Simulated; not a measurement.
# SrCl2 (111) on Al(111): work function and capacitance, part 2 of 5

Wanted: Δφ, ε and EOT of SrCl2 (111) on Al(111).

Plane-wave DFT, PBE-D3(BJ), built-in PAW.

So far, work function, upper face (eV): step 2 (the bare metal) 4.03.

## Step 3: Film on the metal, relaxed, 15 atoms, units 1

System of this step: 1 unit of SrCl2 (111) on Al(111). The cell holds 15 atoms: 12 Al, 2 Cl and 1 Sr. Cell: a = 4.936 Å, b = 4.936 Å, c = 28.931 Å, α = 90.0°, β = 90.0°, γ = 120.0°. Regions: metal, 12 atoms (12 Al); film, 3 atoms (2 Cl and 1 Sr). Vacuum lies along c.

The structure is relaxed first, because levels and dipoles at a surface follow the positions of the outer atoms.

input.yaml

```yaml
crystal:
  lattice:
    - [4.93560533, 0.0, 0.0]
    - [-2.46780267, 4.2743596, 0.0]
    - [0.0, 0.0, 28.9309277507]
  atoms:
    - { symbol: Al, position: [0.0, 0.0, 0.3110857722] }
    - { symbol: Al, position: [0.33333333, 0.66666667, 0.3110857722] }
    - { symbol: Al, position: [0.66666667, 0.33333333, 0.3110857722] }
    - { symbol: Al, position: [0.0, 0.33333333, 0.3922304832] }
    - { symbol: Al, position: [0.33333333, 0.0, 0.3922304832] }
    - { symbol: Al, position: [0.66666667, 0.66666667, 0.3922304832] }
    - { symbol: Al, position: [0.0, 0.66666667, 0.4733751941] }
    - { symbol: Al, position: [0.33333333, 0.33333333, 0.4733751941] }
    - { symbol: Al, position: [0.66666667, 0.0, 0.4733751941] }
    - { symbol: Al, position: [0.0, 0.0, 0.5545199051] }
    - { symbol: Al, position: [0.33333333, 0.66666667, 0.5545199051] }
    - { symbol: Al, position: [0.66666667, 0.33333333, 0.5545199051] }
    - { symbol: Cl, position: [0.3333333333, 0.3333333333, 0.6192672238] }
    - { symbol: Sr, position: [0.9999999933, 0.6666666733, 0.6540907258] }
    - { symbol: Cl, position: [0.6666666633, 3.3e-09, 0.6889142278] }
kpoints:
  mp_grid: { grid: [12, 12, 1] }
hamiltonian:
  xc: pbe
  dispersion: d3bj
scf:
  occupations: { method: fermi_dirac, width: 0.1 }
  convergence: { dr2_threshold: 1.0e-09 }
efield:
  axis: 3
  dipole_correction: true
  ramp_position: 0.97
  ramp_width: 0.06
relax:
  f_tol: 0.01
  max_steps: 90
  constraints: [{ sites: [0, 1, 2, 3, 4, 5] }]
output:
  write_potential: true
  write_density: true
  volumetric_format: npy
```

Command:

```bash
$ dft run input.yaml --threads 4 --pin off --max-ram 12288MiB --backend cpu --events-out ev --progress --plain --runs-dir out
```

Numbers of over 12 decimals in the logs are rounded to 6 here.

The log of the run:

```text
[...]
Crystal: 15 atoms, lattice volume = 610.343 Å³
Basis set: ecut = 420 eV, 11959 PW (Γ), exchange–correlation on 72×72×400 points (8 copies of the dense FFT grid, shifted against one another)
Bands: 45, of which v1, the nominal top of the filled ones, is band 30 counted from 1 (29 counted from 0)
Symmetry: 3 space group operations
[...]
k-points: 26 of 144 (time reversal used)
[...]
SCF iter   1: F=—  HF=-12160.685442 eV  |F-HF|=—  |Δ(HF+E_count)|=         —  Δρ=1.74e-3  dr2=2.53e-1  ethr=1.77e-3  p=0.077 e·Å  D=2.27e-2 V/Å  ΔV_dip=-0.66 eV  dr2_dipole=1.03e-2  V_vac-E_F(+/−)=3.34/4.00 eV  ⟨swp⟩=16.7  Hψ=9086  notcnv=0
[...]
SCF iter   9: F=-12160.680877 eV  HF=-12160.680877 eV  |F-HF|=3.06e-9  |Δ(HF+E_count)|=   1.70e-8  Δρ=2.63e-7  dr2=8.95e-10  ethr=1.67e-12  p=0.107 e·Å  D=3.19e-2 V/Å  ΔV_dip=-0.92 eV  dr2_dipole=5.19e-11  V_vac-E_F(+/−)=3.13/4.05 eV  ⟨swp⟩=9.1  Hψ=9366  notcnv=0
SCF 1 converged in 9 iterations: F = -12160.680877 eV  dr2 = 8.95e-10
[...]
relax step   1: F+E_penalty+E_count = -12160.68087724 eV  Δ(F+E_penalty+E_count) = +0.000e0 eV  max|allowed force component| = 2.593e0 eV/Å  Δτ_max = 0.0000 Å  (9 SCF iters, accepted)
[...]
SCF iter  10: F=-12161.316335 eV  HF=-12161.316335 eV  |F-HF|=1.24e-9  |Δ(HF+E_count)|=   8.71e-9  Δρ=1.44e-7  dr2=1.59e-10  ethr=1.67e-12  p=0.116 e·Å  D=3.43e-2 V/Å  ΔV_dip=-0.99 eV  dr2_dipole=2.49e-14  V_vac-E_F(+/−)=3.02/4.01 eV  ⟨swp⟩=10.5  Hψ=8244  notcnv=0
SCF 2 converged in 10 iterations: F = -12161.316335 eV  dr2 = 1.59e-10
relax step   2: F+E_penalty+E_count = -12161.31633498 eV  Δ(F+E_penalty+E_count) = -6.355e-1 eV  max|allowed force component| = 1.744e0 eV/Å  Δτ_max = 0.1922 Å  (10 SCF iters, accepted)
[...]
SCF iter   1: F=—  HF=-12161.706667 eV  |F-HF|=—  |Δ(HF+E_count)|=         —  Δρ=2.59e-3  dr2=5.20e-1  ethr=6.07e-4  p=0.116 e·Å  D=3.43e-2 V/Å  ΔV_dip=-0.99 eV  dr2_dipole=2.91e-1  V_vac-E_F(+/−)=3.07/4.06 eV  ⟨swp⟩=1.4  Hψ=4566  notcnv=0  defer=24
[...]
eigensolver tolerance schedule calibrated: the retry pair's looser diagonalisation under-reported the residual by θ = 0.30 (0.42/decade); ethr = c·dr2/N_el runs at the constant in force after the calibration composes with the one it found (an armed cap, an earlier calibration), c = 5.6e-3
[...]
SCF iter   2: F=—  HF=-12161.655252 eV  |F-HF|=—  |Δ(HF+E_count)|=   5.14e-2  Δρ=2.11e-3  dr2=4.54e-2  ethr=4.83e-5  p=0.019 e·Å  D=5.78e-3 V/Å  ΔV_dip=-0.17 eV  dr2_dipole=8.31e-5  V_vac-E_F(+/−)=3.84/4.01 eV  ⟨swp⟩=4.5  Hψ=3310  notcnv=0  defer=24
[...]
SCF iter  10: F=-12161.641479 eV  HF=-12161.641479 eV  |F-HF|=1.32e-9  |Δ(HF+E_count)|=   5.29e-9  Δρ=1.91e-7  dr2=4.58e-10  ethr=1.00e-12  p=0.022 e·Å  D=6.51e-3 V/Å  ΔV_dip=-0.19 eV  dr2_dipole=8.26e-12  V_vac-E_F(+/−)=3.79/3.98 eV  ⟨swp⟩=11.0  Hψ=8041  notcnv=0
SCF 3 converged in 10 iterations: F = -12161.641479 eV  dr2 = 4.58e-10
relax step   3: F+E_penalty+E_count = -12161.64147862 eV  Δ(F+E_penalty+E_count) = -3.251e-1 eV  max|allowed force component| = 7.338e-1 eV/Å  Δτ_max = 0.1949 Å  (10 SCF iters, accepted)
[...]
relax step   4: F+E_penalty+E_count = -12161.77406176 eV  Δ(F+E_penalty+E_count) = -1.326e-1 eV  max|allowed force component| = 2.084e-1 eV/Å  Δτ_max = 0.1946 Å  (10 SCF iters, accepted)
[...]
relax step   5: F+E_penalty+E_count = -12161.84570478 eV  Δ(F+E_penalty+E_count) = -7.164e-2 eV  max|allowed force component| = 1.280e-1 eV/Å  Δτ_max = 0.1947 Å  (10 SCF iters, accepted)
[...]
relax step   6: F+E_penalty+E_count = -12161.88327374 eV  Δ(F+E_penalty+E_count) = -3.757e-2 eV  max|allowed force component| = 8.592e-2 eV/Å  Δτ_max = 0.1943 Å  (10 SCF iters, accepted)
[...]
relax step   7: F+E_penalty+E_count = -12161.90278363 eV  Δ(F+E_penalty+E_count) = -1.951e-2 eV  max|allowed force component| = 6.191e-2 eV/Å  Δτ_max = 0.2000 Å  (10 SCF iters, accepted)
[...]
relax step   8: F+E_penalty+E_count = -12161.90650939 eV  Δ(F+E_penalty+E_count) = -3.726e-3 eV  max|allowed force component| = 1.256e-1 eV/Å  Δτ_max = 0.1980 Å  (10 SCF iters, accepted)
[...]
relax step   9: F+E_penalty+E_count = -12161.90924272 eV  Δ(F+E_penalty+E_count) = -2.733e-3 eV  max|allowed force component| = 1.662e-2 eV/Å  Δτ_max = 0.0384 Å  (9 SCF iters, accepted)
SCF iter   1: F=—  HF=-12161.909102 eV  |F-HF|=—  |Δ(HF+E_count)|=         —  Δρ=4.76e-5  dr2=7.75e-5  ethr=1.73e-6  p=-0.009 e·Å  D=-2.66e-3 V/Å  ΔV_dip=0.08 eV  dr2_dipole=2.14e-6  V_vac-E_F(+/−)=4.07/3.99 eV  ⟨swp⟩=2.2  Hψ=2229  notcnv=0  defer=34
[...]
SCF iter   7: F=-12161.909290 eV  HF=-12161.909290 eV  |F-HF|=7.62e-10  |Δ(HF+E_count)|=   1.96e-9  Δρ=1.33e-7  dr2=3.07e-10  ethr=1.67e-12  p=-0.008 e·Å  D=-2.42e-3 V/Å  ΔV_dip=0.07 eV  dr2_dipole=7.38e-13  V_vac-E_F(+/−)=4.06/3.99 eV  ⟨swp⟩=9.9  Hψ=7744  notcnv=0
SCF 10 converged in 7 iterations: F = -12161.909290 eV  dr2 = 3.07e-10
relax step  10: F+E_penalty+E_count = -12161.90928972 eV  Δ(F+E_penalty+E_count) = -4.700e-5 eV  max|allowed force component| = 9.097e-4 eV/Å  Δτ_max = 0.0026 Å  (7 SCF iters, accepted)
NSCF: frozen V_eff on 26 k-points
[...]
SCF converged after 7 iterations
Free energy (F): -12161.909290 eV
[...]
Internal energy: -12161.715188 eV  (E = F + TS)
E sigma→0 (E₀):  -12161.812239 eV
Entropy (-TS):   -0.194102 eV (-12.940 meV/atom)
Fermi energy:    1.333329 eV
Dipole field:    D = -0.002421 V/Å  (p = -0.008165 e·Å, saw-weighted, corrected)
Work function:   Φ+ = 4.0606 eV   Φ− = 3.9906 eV
[...]
--- Forces (eV/Å), atoms counted from 1 ---
  atom   1  Al    -0.00635375    -0.00904189     0.12171048
  atom   2  Al    -0.00465363     0.01002345     0.12171048
  atom   3  Al     0.01100738    -0.00098156     0.12171048
  atom   4  Al     0.01352747    -0.00250991    -0.12098428
  atom   5  Al    -0.00459009     0.01297009    -0.12098428
  atom   6  Al    -0.00893738    -0.01046018    -0.12098428
  atom   7  Al     0.00000000     0.00000000    -0.00090966
  atom   8  Al     0.00000000     0.00000000    -0.00018942
  atom   9  Al     0.00000000     0.00000000    -0.00057564
  atom  10  Al     0.00030528     0.00008218    -0.00002532
  atom  11  Al    -0.00008147    -0.00030547    -0.00002532
  atom  12  Al    -0.00022381     0.00022329    -0.00002532
  atom  13  Cl    -0.00000000    -0.00000000    -0.00027916
  atom  14  Sr     0.00000000     0.00000000    -0.00010945
  atom  15  Cl     0.00000000     0.00000000    -0.00002733
  max |Σ_I F_I| component: 1.20e-5 eV/Å
--- Band table (eV; the first three rows and the last of 26) ---
  k-point 0: bands = [... 26 lower, -0.7241, -0.6039, -0.6039, 0.6573, 0.6606, 0.6606, 0.6721, 0.9827, ... 11 higher]
  k-point 1: bands = [... 26 lower, -0.4485, -0.0508, -0.0197, 0.1996, 0.6034, 0.7039, 1.0238, 1.2246, ... 11 higher]
  k-point 2: bands = [... 26 lower, -0.3131, 0.1840, 0.4572, 0.8275, 0.8842, 1.1787, 1.3693, 1.6216, ... 11 higher]
  k-point 25: bands = [... 26 lower, 0.4871, 0.9043, 0.9225, 0.9813, 1.9536, 1.9615, 1.9810, 3.1839, ... 11 higher]
--- Relaxed structure (10 steps of the walk, 10 accepted, 0 SCFs on fresh bases) ---
  F+E_penalty+E_count = -12161.90928972 eV   max|allowed force component| = 9.097e-4 eV/Å
  atoms:
    - { symbol: Al, position: [-3.333333315542259e-9, -3.333333351215834e-9, 0.311086] }
    - { symbol: Al, position: [0.333333, 0.66666667, 0.311086] }
    - { symbol: Al, position: [0.666667, 0.333333, 0.311086] }
    - { symbol: Al, position: [5.551115123125783e-17, 0.333333, 0.392230] }
    - { symbol: Al, position: [0.333333, -1.1333027089178572e-18, 0.392230] }
    - { symbol: Al, position: [0.666667, 0.666667, 0.392230] }
    - { symbol: Al, position: [1.6653345369377348e-16, 0.666667, 0.470269] }
    - { symbol: Al, position: [0.333333, 0.333333, 0.470194] }
    - { symbol: Al, position: [0.666667, -1.1333027864660396e-18, 0.470078] }
    - { symbol: Al, position: [-0.00144045, -0.00175244, 0.549826] }
    - { symbol: Al, position: [0.333021, 0.668107, 0.549826] }
    - { symbol: Al, position: [0.668419, 0.333645, 0.549826] }
    - { symbol: Cl, position: [0.333333, 0.333333, 0.654715] }
    - { symbol: Sr, position: [1.000000, 0.666667, 0.688969] }
    - { symbol: Cl, position: [0.666667, -3.513238188265265e-17, 0.727328] }
```

Wall time 3.2 min (4 threads of Arm Neoverse V1, shared host); peak memory 1.2 GiB; 13 min of CPU time.

The steps of the relaxation:

```csv
step,energy less that of the first step (eV),largest force component (eV/Å)
1,0.0000,2.5931
2,-0.6355,1.7442
3,-0.9606,0.7338
4,-1.0932,0.2084
5,-1.1648,0.1280
6,-1.2024,0.0859
7,-1.2219,0.0619
8,-1.2256,0.1256
9,-1.2284,0.0166
10,-1.2284,0.0009
```

Forces are held to the 3 operations that the run works with; a distortion that breaks them can't arise in this run.

The atoms that moved most (Å):

```csv
atom,dx,dy,dz,length
Cl15,0.000,0.000,1.111,1.111
Cl13,0.000,0.000,1.026,1.026
Sr14,0.000,0.000,1.009,1.009
Al10,-0.003,-0.007,-0.136,0.136
Al12,0.008,0.001,-0.136,0.136
Al11,-0.005,0.006,-0.136,0.136
Al9,0.000,0.000,-0.095,0.095
Al8,0.000,0.000,-0.092,0.092
```

Final coordinates:

```cif
data_structure
_symmetry_space_group_name_H-M 'P 1'
_symmetry_Int_Tables_number 1
_cell_length_a 4.9356
_cell_length_b 4.9356
_cell_length_c 28.9309
_cell_angle_alpha 90.000
_cell_angle_beta 90.000
_cell_angle_gamma 120.000
_cell_volume 610.34
loop_
_atom_site_label
_atom_site_type_symbol
_atom_site_fract_x
_atom_site_fract_y
_atom_site_fract_z
_atom_site_occupancy
Al1 Al 0.00000 0.00000 0.31109 1
Al2 Al 0.33333 0.66667 0.31109 1
Al3 Al 0.66667 0.33333 0.31109 1
Al4 Al 0.00000 0.33333 0.39223 1
Al5 Al 0.33333 0.00000 0.39223 1
Al6 Al 0.66667 0.66667 0.39223 1
Al7 Al 0.00000 0.66667 0.47027 1
Al8 Al 0.33333 0.33333 0.47019 1
Al9 Al 0.66667 0.00000 0.47008 1
Al10 Al 0.99856 0.99825 0.54983 1
Al11 Al 0.33302 0.66811 0.54983 1
Al12 Al 0.66842 0.33365 0.54983 1
Cl13 Cl 0.33333 0.33333 0.65471 1
Sr14 Sr 0.00000 0.66667 0.68897 1
Cl15 Cl 0.66667 0.00000 0.72733 1
```

Numbers from this step:

| Quantity | Value |
| --- | --- |
| energy at zero smearing | -12161.8122 eV |
| work function, upper face | 4.061 eV |
| work function, lower face | 3.991 eV |
| dipole along the normal | -0.008165 e·Å |
| step between the vacuum levels | 0.07003 eV |

Running mean over 2.348 and then 4.03 Å of the planar mean; the ramp of the sawtooth is left out. Table of electron's electrostatic potential energy less the Fermi level by z:

```csv
z (Å),electron's electrostatic potential energy less the Fermi level (eV)
3.5,3.99
4.0,3.98
4.5,3.96
5.0,3.87
5.5,3.62
6.0,3.09
6.5,2.27
7.0,1.27
7.5,0.209
8.0,-0.850
8.5,-1.90
9.0,-2.89
9.5,-3.73
10.0,-4.31
10.5,-4.63
11.0,-4.74
11.5,-4.78
12.0,-4.80
12.5,-4.82
13.0,-4.84
13.5,-4.84
14.0,-4.81
14.5,-4.67
15.0,-4.32
15.5,-3.78
16.0,-3.16
16.5,-2.66
17.0,-2.46
17.5,-2.55
18.0,-2.80
18.5,-3.10
19.0,-3.40
19.5,-3.58
20.0,-3.56
20.5,-3.21
21.0,-2.41
21.5,-1.26
22.0,0.0547
22.5,1.35
23.0,2.47
23.5,3.24
24.0,3.71
24.5,3.96
25.0,4.04
25.5,4.06
```

The relaxation took 10 steps and lowered the energy by 1.2 eV; the largest force on the free atoms ends at 9.1e-4 eV/Å.

The work function is now 4.06 eV, +0.03 eV from the bare metal.

## Step 4: Atoms held, 15 atoms, units 1, field 0.1 V/Å

A sawtooth potential applies the field, turning back in the middle of the vacuum. With the dipole correction the typed value is the field outside the slab. The induced dipole is small, so the SCF threshold is tight.

input.yaml

```yaml
crystal:
  lattice:
    - [4.9356053307, 2.9e-09, 0.0]
    - [-2.4678026678, 4.274359598, 0.0]
    - [0.0, 0.0, 28.9309277507]
  atoms:
    - { symbol: Al, position: [-3.3e-09, -3.3e-09, 0.3110857722] }
    - { symbol: Al, position: [0.3333333333, 0.66666667, 0.3110857722] }
    - { symbol: Al, position: [0.66666667, 0.3333333333, 0.3110857722] }
    - { symbol: Al, position: [0.0, 0.3333333333, 0.3922304832] }
    - { symbol: Al, position: [0.3333333333, 0.0, 0.3922304832] }
    - { symbol: Al, position: [0.6666666667, 0.6666666667, 0.3922304832] }
    - { symbol: Al, position: [0.0, 0.6666666667, 0.4702691587] }
    - { symbol: Al, position: [0.3333333333, 0.3333333333, 0.4701941889] }
    - { symbol: Al, position: [0.6666666667, 0.0, 0.4700777804] }
    - { symbol: Al, position: [-0.0014404517, -0.0017524381, 0.5498264986] }
    - { symbol: Al, position: [0.333021347, 0.6681071184, 0.5498264986] }
    - { symbol: Al, position: [0.6684191048, 0.3336453197, 0.5498264986] }
    - { symbol: Cl, position: [0.3333333333, 0.3333333333, 0.6547146456] }
    - { symbol: Sr, position: [1.0, 0.6666666667, 0.6889689227] }
    - { symbol: Cl, position: [0.6666666667, 0.0, 0.727327985] }
kpoints:
  mp_grid: { grid: [12, 12, 1] }
hamiltonian:
  xc: pbe
  dispersion: d3bj
scf:
  occupations: { method: fermi_dirac, width: 0.1 }
  convergence: { dr2_threshold: 1.0e-10 }
efield:
  axis: 3
  dipole_correction: true
  ramp_position: 0.97
  ramp_width: 0.06
  amplitude: 0.1
output:
  write_potential: true
  write_density: true
  volumetric_format: npy
```

The log of the run:

```text
[...]
Crystal: 15 atoms, lattice volume = 610.343 Å³
Basis set: ecut = 420 eV, 11959 PW (Γ)
Bands: 45, of which v1, the nominal top of the filled ones, is band 30 counted from 1 (29 counted from 0)
Symmetry: 3 space group operations
[...]
k-points: 26 of 144 (time reversal used)
[...]
SCF iter   1: F=—  HF=-12164.286271 eV  |F-HF|=—  |Δ(HF+E_count)|=         —  Δρ=1.99e-2  dr2=1.65e1  ethr=3.10e-3  p=0.170 e·Å  D=5.03e-2 V/Å  ΔV_dip=-1.46 eV  dr2_dipole=1.54e-2  V_vac-E_F(+/−)=7.13/5.93 eV  ⟨swp⟩=14.1  Hψ=8207  notcnv=0  defer=14
[...]
SCF iter  13: F=-12161.916062 eV  HF=-12161.916062 eV  |F-HF|=4.00e-11  |Δ(HF+E_count)|=  7.46e-11  Δρ=5.55e-8  dr2=2.71e-11  ethr=1.00e-12  p=0.147 e·Å  D=4.35e-2 V/Å  ΔV_dip=-1.26 eV  dr2_dipole=1.17e-13  V_vac-E_F(+/−)=4.76/3.35 eV  ⟨swp⟩=25.7  Hψ=6798  notcnv=0
SCF 1 converged in 13 iterations: F = -12161.916062 eV  dr2 = 2.71e-11
[...]
SCF converged after 13 iterations
Free energy (F): -12161.916062 eV
[...]
Internal energy: -12161.721904 eV  (E = F + TS)
E sigma→0 (E₀):  -12161.818983 eV
Entropy (-TS):   -0.194158 eV (-12.944 meV/atom)
Fermi energy:    1.292540 eV
Dipole field:    D = 0.043517 V/Å  (p = 0.146781 e·Å, saw-weighted, corrected)
Work function:   not extracted (applied field tilts the vacuum); planar V_es + V_field profile in the machine report
[...]
--- Band table (eV; the first three rows and the last of 26) ---
  k-point 0: bands = [... 26 lower, -0.7636, -0.6445, -0.6445, 0.6159, 0.6207, 0.6207, 0.6307, 0.9421, ... 11 higher]
  k-point 1: bands = [... 26 lower, -0.4891, -0.0914, -0.0603, 0.1590, 0.5628, 0.6632, 0.9829, 1.1838, ... 11 higher]
  k-point 2: bands = [... 26 lower, -0.3538, 0.1434, 0.4166, 0.7868, 0.8435, 1.1371, 1.3287, 1.5809, ... 11 higher]
  k-point 25: bands = [... 26 lower, 0.4472, 0.8639, 0.8817, 0.9407, 1.9130, 1.9207, 1.9403, 3.1528, ... 11 higher]
```

It took 38 s on 4 threads; peak memory 1.4 GiB.

Reading the cycles: dr2 is the Hartree energy of the density residual (eV), the measure of convergence; HF is the Harris–Foulkes estimate of the energy, which meets the free energy F at convergence.

Numbers from this step:

| Item | Value |
| --- | --- |
| energy at zero smearing | -12161.8190 eV |
| dipole along the normal | 0.1468 e·Å |

The dipole is 0.147 e·Å.

## Step 5: Atoms held, 15 atoms, units 1, field -0.1 V/Å

input.yaml, as its differences from that of step 4:

```diff
@@ -34,3 +34,3 @@
   ramp_width: 0.06
-  amplitude: 0.1
+  amplitude: -0.1
 output:
```

The log of the run:

```text
[...]
Crystal: 15 atoms, lattice volume = 610.343 Å³
Basis set: ecut = 420 eV, 11959 PW (Γ)
Bands: 45, of which v1, the nominal top of the filled ones, is band 30 counted from 1 (29 counted from 0)
Symmetry: 3 space group operations
[...]
k-points: 26 of 144 (time reversal used)
[...]
SCF iter   1: F=—  HF=-12164.322639 eV  |F-HF|=—  |Δ(HF+E_count)|=         —  Δρ=1.99e-2  dr2=1.68e1  ethr=3.10e-3  p=-0.170 e·Å  D=-5.03e-2 V/Å  ΔV_dip=1.46 eV  dr2_dipole=2.98e-3  V_vac-E_F(+/−)=5.95/7.16 eV  ⟨swp⟩=14.3  Hψ=8179  notcnv=0  defer=16
[...]
SCF iter  12: F=-12161.917697 eV  HF=-12161.917697 eV  |F-HF|=4.73e-11  |Δ(HF+E_count)|=   1.34e-9  Δρ=1.01e-7  dr2=6.29e-11  ethr=1.00e-12  p=-0.163 e·Å  D=-4.84e-2 V/Å  ΔV_dip=1.40 eV  dr2_dipole=1.08e-12  V_vac-E_F(+/−)=3.31/4.57 eV  ⟨swp⟩=23.3  Hψ=8292  notcnv=0
SCF 1 converged in 12 iterations: F = -12161.917697 eV  dr2 = 6.29e-11
[...]
SCF converged after 12 iterations
Free energy (F): -12161.917697 eV
[...]
Internal energy: -12161.723643 eV  (E = F + TS)
E sigma→0 (E₀):  -12161.820670 eV
Entropy (-TS):   -0.194053 eV (-12.937 meV/atom)
Fermi energy:    1.372642 eV
Dipole field:    D = -0.048350 V/Å  (p = -0.163082 e·Å, saw-weighted, corrected)
Work function:   not extracted (applied field tilts the vacuum); planar V_es + V_field profile in the machine report
[...]
--- Band table (eV; the first three rows and the last of 26) ---
  k-point 0: bands = [... 26 lower, -0.6860, -0.5647, -0.5647, 0.6973, 0.6992, 0.6992, 0.7121, 1.0215, ... 11 higher]
  k-point 1: bands = [... 26 lower, -0.4093, -0.0116, 0.0195, 0.2388, 0.6426, 0.7432, 1.0629, 1.2639, ... 11 higher]
  k-point 2: bands = [... 26 lower, -0.2739, 0.2233, 0.4964, 0.8667, 0.9234, 1.2186, 1.4086, 1.6608, ... 11 higher]
  k-point 25: bands = [... 26 lower, 0.5256, 0.9433, 0.9618, 1.0205, 1.9928, 2.0009, 2.0202, 3.2119, ... 11 higher]
```

The job ended after 38 s (4 threads; peak memory 1.4 GiB; 2.5 min of CPU time).

Numbers from this step:

```
energy at zero smearing : -12161.8207 eV
dipole along the normal : -0.1631 e·Å
```

The dipole is -0.163 e·Å.

(Part 2 of 5 ends here.)

[Logs are printed without paths, hosts, clocks, repeated set-up lines and the standing remarks that a program may print on its own settings, such as how far it seeks lower states.]

[Hosts, paths, dates, database ids (printed as entryN), source tags and the programs' standing remarks are cut or masked in the printed files.]

[Maps of the electrostatic potential energy from the program leave out the sawtooth potential of an applied field or a dipole correction, so their vacuum need not be flat; planar profiles and work functions include it.]
